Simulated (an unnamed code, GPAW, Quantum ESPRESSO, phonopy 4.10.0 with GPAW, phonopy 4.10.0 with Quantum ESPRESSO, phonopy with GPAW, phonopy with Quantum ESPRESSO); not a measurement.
# SrBe (Pm-3m): frozen phonons in the unit cell

Is this structure of SrBe (Pm-3m) stable at the zone centre, and do the programs agree?

Method: DFT LDA, scalar-relativistic, plane waves, JTH PAW pseudopotentials (first level), in Quantum ESPRESSO 7.5.

Most raw output is cut from this account.

The structure was built from a prototype and need not be the compound's stable phase.

### 1. The starting structure

The structure is cubic, space group Pm-3m (No. 221). The conventional cell has a = 3.912 Å, b = 3.912 Å, c = 3.912 Å, α = 90.00°, β = 90.00°, γ = 90.00°. Nearest to Be lie 8 Sr at 3.39 Å. Nearest to Sr lie 8 Be at 3.39 Å. Farther neighbours are not listed.

Coordinates:

```cif
data_structure
_symmetry_space_group_name_H-M 'P 1'
_symmetry_Int_Tables_number 1
_cell_length_a 3.9116
_cell_length_b 3.9116
_cell_length_c 3.9116
_cell_angle_alpha 90.000
_cell_angle_beta 90.000
_cell_angle_gamma 90.000
_cell_volume 59.85
loop_
_atom_site_label
_atom_site_type_symbol
_atom_site_fract_x
_atom_site_fract_y
_atom_site_fract_z
_atom_site_occupancy
Be1 Be 0.00000 0.00000 0.00000 1
Sr2 Sr 0.50000 0.50000 0.50000 1
```

### 2. A first look

A cheap run with smearing and empty bands tells whether the crystal has a gap, which sets the smearing width and the k meshes later on.

This step: DFT LDA, scalar-relativistic, plane waves, PAW; PAW set soft_1 (unnamed code).

Input file input.yaml:

```yaml
crystal:
  lattice:
    - [3.91160253, 0.0, 0.0]
    - [0.0, 3.91160253, 0.0]
    - [0.0, 0.0, 3.91160253]
  atoms:
    - { symbol: Be, position: [0.0, 0.0, 0.0] }
    - { symbol: Sr, position: [0.5, 0.5, 0.5] }
kpoints:
  mp_grid: { grid: [6, 6, 6] }
hamiltonian:
  xc: lda
  pseudopotentials: { kind: paw, paw: { folder: soft_1 }, xc_functional: pbe }
scf:
  occupations: { method: gaussian, width: 0.1 }
output:
  forces: true
  stress: true
  eigenvalues: true
```

Started as:

```
dft run input.yaml --threads 4 --pin off --max-ram 9216MiB --backend cpu --events-out ev --progress --plain --runs-dir out
```

Elapsed: 0.34 s, on 4 threads of Arm Neoverse V2, shared host; peak memory 0.27 GiB.

Worked out from the results:

```yaml
pressure: -4.913 GPa
volume_per_atom: 29.93 Å³
gap_on_the_k_mesh: 0 eV
```

No gap opens on this mesh, so smearing is kept; the start stands at -4.9 GPa.

### 3. Relaxing the cell, Quantum ESPRESSO LDA

A level has its own equilibrium cell, which is sought here; levels that aren't relaxed below take the first one's cell. Plane waves with JTH PAW potentials: the basis doesn't move with the atoms and converges with the cutoff.

This step: DFT LDA, scalar-relativistic, plane waves, JTH PAW pseudopotentials (Quantum ESPRESSO 7.5).

Input file relax.py:

```python
import os
import numpy as np
from ase.io import read, write
from ase.calculators.espresso import Espresso, EspressoProfile
from ase.constraints import FixSymmetry
from ase.optimize import BFGS
from ase.filters import FrechetCellFilter

def calculator(label):
    return Espresso(profile=EspressoProfile(command='mpirun -n 4 pw.x -nk 4', pseudo_dir=os.path.abspath('pseudo')), directory=label,
                    pseudopotentials={'Be': 'Be.upf', 'Sr': 'Sr.upf'}, kpts=(12, 12, 12),
                    input_data=dict(ecutwfc=68.0, ecutrho=340.0, occupations='smearing', smearing='fd', degauss=0.00735, conv_thr=1e-10,
                                    mixing_beta=0.7, electron_maxstep=200, tprnfor=True, tstress=True, disk_io='none'))

atoms = read('POSCAR')
atoms.set_constraint(FixSymmetry(atoms, symprec=1e-3))
atoms.calc = calculator('relax')
opt = BFGS(FrechetCellFilter(atoms), trajectory='relax.traj')
if not opt.run(fmax=0.002, steps=80):
    raise RuntimeError('relaxation not converged')
print('cell', atoms.cell.cellpar().round(4), 'volume per atom', round(atoms.get_volume() / len(atoms), 4))
```

Input file POSCAR:

```
Be Sr
 1.0000000000000000
     3.9116025300000001    0.0000000000000000    0.0000000000000000
     0.0000000000000000    3.9116025300000001    0.0000000000000000
     0.0000000000000000    0.0000000000000000    3.9116025300000001
 Be  Sr 
   1   1
Direct
  0.0000000000000000  0.0000000000000000  0.0000000000000000
  0.4999999999999999  0.4999999999999999  0.4999999999999999
```

Started as:

```
python relax.py
```

Relaxation path:

```tsv
step	energy less that of the first step (eV)	volume (Å³)
1	0.0000	59.85
2	-0.0333	58.70
3	-0.1907	46.40
4	-0.2005	48.79
5	-0.2007	48.45
```

```tsv
conventional cell, symmetrised	before	after	change
a (Å)	3.912	3.646	-6.8 %
b (Å)	3.912	3.646	-6.8 %
c (Å)	3.912	3.646	-6.8 %
volume (Å³/atom)	29.93	24.23	-19.0 %
```

Final coordinates:

```xyz
2
Lattice="3.6456 0.0000 0.0000 0.0000 3.6456 0.0000 0.0000 0.0000 3.6456" Properties=species:S:1:pos:R:3 pbc="T T T"
Be    0.0000    0.0000    0.0000
Sr    1.8228    1.8228    1.8228
```

Numbers from this step:

| Quantity | Value |
| --- | --- |
| volume per atom | 24.23 Å³ |

The cutoff is raised for this step, since the stress converges more slowly than the forces and a low one would shrink the cell.

### 4. Displaced cells, Quantum ESPRESSO LDA (own cell)

At the zone centre all cells move alike, so single atoms of the unit cell are moved, by 0.02 Å along the few directions that symmetry leaves unlike.

Input file forces.py:

```python
import os
import numpy as np
from ase.io import read, write
from ase.calculators.espresso import Espresso, EspressoProfile
from glob import glob

def calculator(label):
    return Espresso(profile=EspressoProfile(command='mpirun -n 4 pw.x -nk 4', pseudo_dir=os.path.abspath('pseudo')), directory=label,
                    pseudopotentials={'Be': 'Be.upf', 'Sr': 'Sr.upf'}, kpts=(12, 12, 12),
                    input_data=dict(ecutwfc=50.0, ecutrho=250.0, occupations='smearing', smearing='fd', degauss=0.00735, conv_thr=1e-10,
                                    mixing_beta=0.7, electron_maxstep=200, tprnfor=True, tstress=False, disk_io='none'))

forces = []
for name in sorted(glob('POSCAR-*')):
    atoms = read(name, format='vasp')
    atoms.calc = calculator(name.replace('POSCAR', 'disp'))
    forces.append(atoms.get_forces())
    print(name, 'energy', round(atoms.get_potential_energy(), 6), 'eV  largest force', round(float(abs(forces[-1]).max()), 5), 'eV/A', flush=True)
np.save('forces.npy', np.array(forces))
```

Input file POSCAR:

```
Be Sr
 1.0000000000000000
     3.6455728999999999    0.0000000000000000    0.0000000000000000
     0.0000000000000000    3.6455728999999999    0.0000000000000000
     0.0000000000000000    0.0000000000000000    3.6455728999999999
 Be  Sr 
   1   1
Direct
  0.0000000000000000  0.0000000000000000  0.0000000000000000
  0.5000000000000000  0.5000000000000000  0.5000000000000000
```

Input file displace.py:

```python
import phonopy
from phonopy.interface.calculator import read_crystal_structure, write_supercells_with_displacements

cell, info = read_crystal_structure('POSCAR', interface_mode='vasp')
ph = phonopy.Phonopy(cell, supercell_matrix=[1, 1, 1], primitive_matrix='P')
ph.generate_displacements(distance=0.02)
write_supercells_with_displacements('vasp', ph.supercell, ph.supercells_with_displacements)
ph.save('phonopy_disp.yaml')
print(len(ph.supercells_with_displacements), 'displaced supercells of', len(ph.supercell), 'atoms')
```

Started as:

```
python displace.py
python forces.py
```

The largest force component is 0.056 eV/Å. The forces are taken at 50 Ry, well under the cutoff of the relaxation, so they carry a larger basis error.

### 5. From forces to phonons, Quantum ESPRESSO LDA (own cell)

Forces over shifts give the constants, symmetry fills in the rest, and the drift of the forces is removed so that the acoustic modes vanish at Γ.

Input file phonons.py:

```python
import numpy as np
import phonopy

ph = phonopy.load('phonopy_disp.yaml', produce_fc=False, is_nac=False)
f = np.load('forces.npy')
ph.forces = f - f.mean(axis=1, keepdims=True)
ph.produce_force_constants()
ph.symmetrize_force_constants()
ph.run_qpoints([[0, 0, 0]])
print('THz', np.round(ph.qpoints.frequencies[0], 3))
ph.set_irreps([0, 0, 0], degeneracy_tolerance=0.05)
ph.show_irreps()
```

Started as:

```
python phonons.py
```

Worked out from the results:

* highest optical zone-centre mode (no LO-TO term): 304.5 cm⁻¹
* lowest optical zone-centre mode: 304.5 cm⁻¹

No LO-TO term; unit eigenvectors of the mass-weighted matrix. Modes at Γ, with each element's share of the kinetic energy:

```tsv
mode	frequency (cm⁻¹)	symmetry	Be %	Sr %
1	0.0	T1u	9	91
2	0.0	T1u	9	91
3	0.0	T1u	9	91
4	304.5	T1u	91	9
5	304.5	T1u	91	9
6	304.5	T1u	91	9
```

Displacements in mode 6 (304.5 cm⁻¹), the largest set to 1:
```
Be1  0.00 -0.76  1.00
Sr2  0.00  0.08 -0.10
```

The lowest optical mode at Γ lies at 305 cm⁻¹.

### 6. The level's own cell, GPAW LDA

A level has its own equilibrium cell, which is sought here; levels that aren't relaxed below take the first one's cell. Plane waves don't move with the atoms and converge with the cutoff; the PAW setups add fixed atomic parts.

This step: DFT LDA, scalar-relativistic, plane waves, GPAW PAW setups (GPAW 26.7.0).

Input file relax.py:

```python
import os
import numpy as np
from ase.io import read, write
from gpaw import GPAW, PW, FermiDirac
from ase.constraints import FixSymmetry
from ase.optimize import BFGS
from ase.filters import FrechetCellFilter

def calculator(label):
    return GPAW(mode=PW(850), xc='LDA', kpts={'size': (12, 12, 12), 'gamma': True}, occupations=FermiDirac(0.1),
                convergence={'forces': 1e-4, 'density': 1e-7}, maxiter=200, txt=label + '.txt')

atoms = read('POSCAR')
atoms.set_constraint(FixSymmetry(atoms, symprec=1e-3))
atoms.calc = calculator('relax')
opt = BFGS(FrechetCellFilter(atoms), trajectory='relax.traj')
if not opt.run(fmax=0.002, steps=80):
    raise RuntimeError('relaxation not converged')
print('cell', atoms.cell.cellpar().round(4), 'volume per atom', round(atoms.get_volume() / len(atoms), 4))
```

POSCAR is that of step 4.

Started as:

```
mpirun -n 4 gpaw python relax.py
```

The steps of the relaxation:

```tsv
step	energy less that of the first step (eV)	volume (Å³)
1	0.0000	48.45
2	-0.0001	48.51
3	-0.0006	48.96
```

```tsv
conventional cell, symmetrised	before	after	change
a (Å)	3.646	3.658	+0.3 %
b (Å)	3.646	3.658	+0.3 %
c (Å)	3.646	3.658	+0.3 %
volume (Å³/atom)	24.23	24.48	+1.0 %
```

Final coordinates:

```cif
data_structure
_symmetry_space_group_name_H-M 'P 1'
_symmetry_Int_Tables_number 1
_cell_length_a 3.6582
_cell_length_b 3.6582
_cell_length_c 3.6582
_cell_angle_alpha 90.000
_cell_angle_beta 90.000
_cell_angle_gamma 90.000
_cell_volume 48.96
loop_
_atom_site_label
_atom_site_type_symbol
_atom_site_fract_x
_atom_site_fract_y
_atom_site_fract_z
_atom_site_occupancy
Be1 Be 0.00000 0.00000 0.00000 1
Sr2 Sr 0.50000 0.50000 0.50000 1
```

Numbers from this step:

```
volume per atom : 24.48 Å³
```

Its volume is 1.0 % above that of the first level. The cutoff is raised for this step, since the stress converges more slowly than the forces and a low one would shrink the cell.

### 7. Forces on displaced atoms, GPAW LDA (own cell)

Input file forces.py:

```python
import os
import numpy as np
from ase.io import read, write
from gpaw import GPAW, PW, FermiDirac
from glob import glob
from ase.parallel import parprint, world

def calculator(label):
    return GPAW(mode=PW(650), xc='LDA', kpts={'size': (12, 12, 12), 'gamma': True}, occupations=FermiDirac(0.1),
                convergence={'forces': 1e-4, 'density': 1e-7}, maxiter=200, txt=label + '.txt')

forces = []
for name in sorted(glob('POSCAR-*')):
    atoms = read(name, format='vasp')
    atoms.calc = calculator(name.replace('POSCAR', 'disp'))
    forces.append(atoms.get_forces())
    parprint(name, 'energy', round(atoms.get_potential_energy(), 6), 'eV  largest force', round(float(abs(forces[-1]).max()), 5), 'eV/A', flush=True)
if world.rank == 0:
    np.save('forces.npy', np.array(forces))
```

Input file POSCAR:

```
Be Sr
 1.0000000000000000
     3.6582121999999995    0.0000000000000000    0.0000000000000000
     0.0000000000000000    3.6582121999999995    0.0000000000000000
     0.0000000000000000    0.0000000000000000    3.6582121999999995
 Be  Sr 
   1   1
Direct
  0.0000000000000000  0.0000000000000000  0.0000000000000000
  0.5000000000000000  0.5000000000000000  0.5000000000000000
```

displace.py is that of step 4.

Started as:

```
python displace.py
mpirun -n 4 gpaw python forces.py
```

Numbers from this step:

* net force left over, by displaced cell: 0, 0 eV/Å

The largest force component is 0.055 eV/Å. The forces are taken at 650 eV, well under the cutoff of the relaxation, so they carry a larger basis error.

### 8. Force constants by phonopy, GPAW LDA (own cell)

phonons.py is that of step 5.

Started as:

```
python phonons.py
```

Numbers from this step:

```
highest optical zone-centre mode (no LO-TO term) : 301.4 cm⁻¹
lowest optical zone-centre mode                  : 301.4 cm⁻¹
```

No LO-TO term; unit eigenvectors of the mass-weighted matrix. The modes at Γ (shares of kinetic energy by element, %):

```tsv
mode	frequency (cm⁻¹)	symmetry	Be %	Sr %
1	0.0	T1u	9	91
2	0.0	T1u	9	91
3	0.0	T1u	9	91
4	301.4	T1u	91	9
5	301.4	T1u	91	9
6	301.4	T1u	91	9
```

The highest optical mode goes from 305 cm⁻¹ in the first level to 301 cm⁻¹, in a cell 1.0 % larger, which alone would push it that way.

### 9. Side by side: Quantum ESPRESSO LDA JTH PAW 50 (own cell) and GPAW LDA 650 (own cell)

Both runs label their modes, so like is set beside like.

Worked out from the results:

- root-mean-square difference: 3.11 cm⁻¹
- largest difference: 3.11 cm⁻¹

Optical modes, paired by symmetry label. Frequencies side by side, by row:

```tsv
q (reciprocal lattice)	mode	Quantum ESPRESSO LDA JTH PAW 50 (own cell) (cm⁻¹)	GPAW LDA 650 (own cell) (cm⁻¹)
0 0 0	4	304.5	301.4
0 0 0	5	304.5	301.4
0 0 0	6	304.5	301.4
```

The largest difference on the solved modes is 3.1 cm⁻¹, 1.0 % of the first level's highest frequency, on a mode that goes from 305 to 301 cm⁻¹.

### 10. Forces on displaced atoms, GPAW LDA szp(dzp)

Atomic orbitals (szp(dzp)) on a grid make a smaller and less complete basis than plane waves.

This step: DFT LDA, scalar-relativistic, numerical atomic orbitals (szp(dzp)), GPAW PAW setups (GPAW 26.7.0).

Changes to forces.py since step 7:

```diff
@@ -3,3 +3,3 @@
 from ase.io import read, write
-from gpaw import GPAW, PW, FermiDirac
+from gpaw import GPAW, FermiDirac
 from glob import glob
@@ -8,4 +8,4 @@
 def calculator(label):
-    return GPAW(mode=PW(650), xc='LDA', kpts={'size': (12, 12, 12), 'gamma': True}, occupations=FermiDirac(0.1),
-                convergence={'forces': 1e-4, 'density': 1e-7}, maxiter=200, txt=label + '.txt')
+    return GPAW(mode='lcao', basis='szp(dzp)', h=0.14, xc='LDA', kpts={'size': (12, 12, 12), 'gamma': True},
+                occupations=FermiDirac(0.1), convergence={'density': 1e-7}, maxiter=200, txt=label + '.txt')
```

Input file POSCAR:

```
Be Sr
 1.0000000000000000
     3.6455728999999999    0.0000000000000000    0.0000000000000000
     0.0000000000000000    3.6455728999999999    0.0000000000000000
     0.0000000000000000    0.0000000000000000    3.6455728999999999
 Be  Sr 
   1   1
Direct
  0.0000000000000000  0.0000000000000000  0.0000000000000000
  0.5000000000000000  0.5000000000000000  0.5000000000000000
```

displace.py is that of step 7.

Started as:

```
python displace.py
mpirun -n 4 gpaw python forces.py
```

Numbers from this step:

```yaml
net_force_left_over_by_displaced_cell: 1.10e-4, 0.00445 eV/Å
```

The largest force component is 0.055 eV/Å.

### 11. From forces to phonons, GPAW LDA szp(dzp)

phonons.py is that of step 8.

Started as:

```
python phonons.py
```

Worked out from the results:

| Property | Result |
| --- | --- |
| highest optical zone-centre mode (no LO-TO term) | 299.3 cm⁻¹ |
| lowest optical zone-centre mode | 299.3 cm⁻¹ |

No LO-TO term; unit eigenvectors of the mass-weighted matrix. Modes at Γ, with each element's share of the kinetic energy:

```tsv
mode	frequency (cm⁻¹)	symmetry	Be %	Sr %
1	0.0	T1u	9	91
2	0.0	T1u	9	91
3	0.0	T1u	9	91
4	299.3	T1u	91	9
5	299.3	T1u	91	9
6	299.3	T1u	91	9
```

The highest optical mode goes from 305 cm⁻¹ in the first level to 299 cm⁻¹ in the same cell.

### 12. The two compared: Quantum ESPRESSO LDA JTH PAW 50 (own cell) and GPAW LDA szp(dzp)

Worked out from the results:

- root-mean-square difference: 5.22 cm⁻¹
- largest difference: 5.22 cm⁻¹

Optical modes, paired by symmetry label. Frequencies side by side, by row:

```tsv
q (reciprocal lattice)	mode	Quantum ESPRESSO LDA JTH PAW 50 (own cell) (cm⁻¹)	GPAW LDA szp(dzp) (cm⁻¹)
0 0 0	4	304.5	299.3
0 0 0	5	304.5	299.3
0 0 0	6	304.5	299.3
```

The largest difference on the solved modes is 5.2 cm⁻¹, 1.7 % of the first level's highest frequency, on a mode that goes from 305 to 299 cm⁻¹.

### 13. The ladder

Results are set side by side.

Optical modes at the zone centre, no LO-TO term. Levels:

```tsv
level	volume (Å³/atom)	highest (cm⁻¹)	median (cm⁻¹)	lowest optical (cm⁻¹)	imaginary modes
Quantum ESPRESSO LDA JTH PAW 50 (own cell)	24.23	304.5	304.5	304.5	0
GPAW LDA 650 (own cell)	24.48	301.4	301.4	301.4	0
GPAW LDA szp(dzp)	24.23	299.3	299.3	299.3	0
```

The highest mode spans 299.3 to 304.5 cm⁻¹ over the rows.

### 14. Outcome

```json
{"space group after relaxation": "Pm-3m", "highest and lowest optical mode, Quantum ESPRESSO LDA JTH PAW 50 (own cell)": "304 and 304 cm⁻¹", "highest and lowest optical mode, GPAW LDA 650 (own cell)": "301 and 301 cm⁻¹", "highest and lowest optical mode, GPAW LDA szp(dzp)": "299 and 299 cm⁻¹", "highest optical zone-centre mode (no LO-TO term) (first level)": "304.5 cm⁻¹"}
```

In words: With Quantum ESPRESSO LDA the optical modes of SrBe at the zone centre lie at 305 cm⁻¹, so it is stable at Γ. In the first level's cell, GPAW LDA szp(dzp) misses Quantum ESPRESSO LDA JTH PAW 50 by 1.7 % of its highest frequency (root mean square). Each in its own relaxed cell, GPAW LDA 650 misses Quantum ESPRESSO LDA JTH PAW 50 by 1.0 % of its highest frequency (root mean square). GPAW LDA 650 (own cell) and GPAW LDA szp(dzp) stand 0.69 % apart by the same measure, nearer to each other than either is to the first. No row of the table has an imaginary mode at the zone centre; other wavevectors were not solved. These are harmonic frequencies at zero temperature: anharmonic shifts and linewidths and thermal expansion are left out. In a metal the frequencies hang on the k mesh and the smearing, most of all near Kohn anomalies. The unnamed code's run uses PAW files made for PBE under another functional. The structure is a hypothetical one, built on a prototype. The electrons are smeared by 0.1 eV in the forces, which acts like an electron temperature; in a metal or semimetal, modes can move by several per cent with it and with the k mesh.

[Host names and launcher messages were left out of these logs when they were recorded.]

[Logs are printed without paths, hosts, clocks, repeated set-up lines and the standing remarks that a program may print on its own settings, such as how far it seeks lower states.]

[Hosts, paths, dates, database ids (printed as entryN), source tags and the programs' standing remarks are cut or masked in the printed files.]
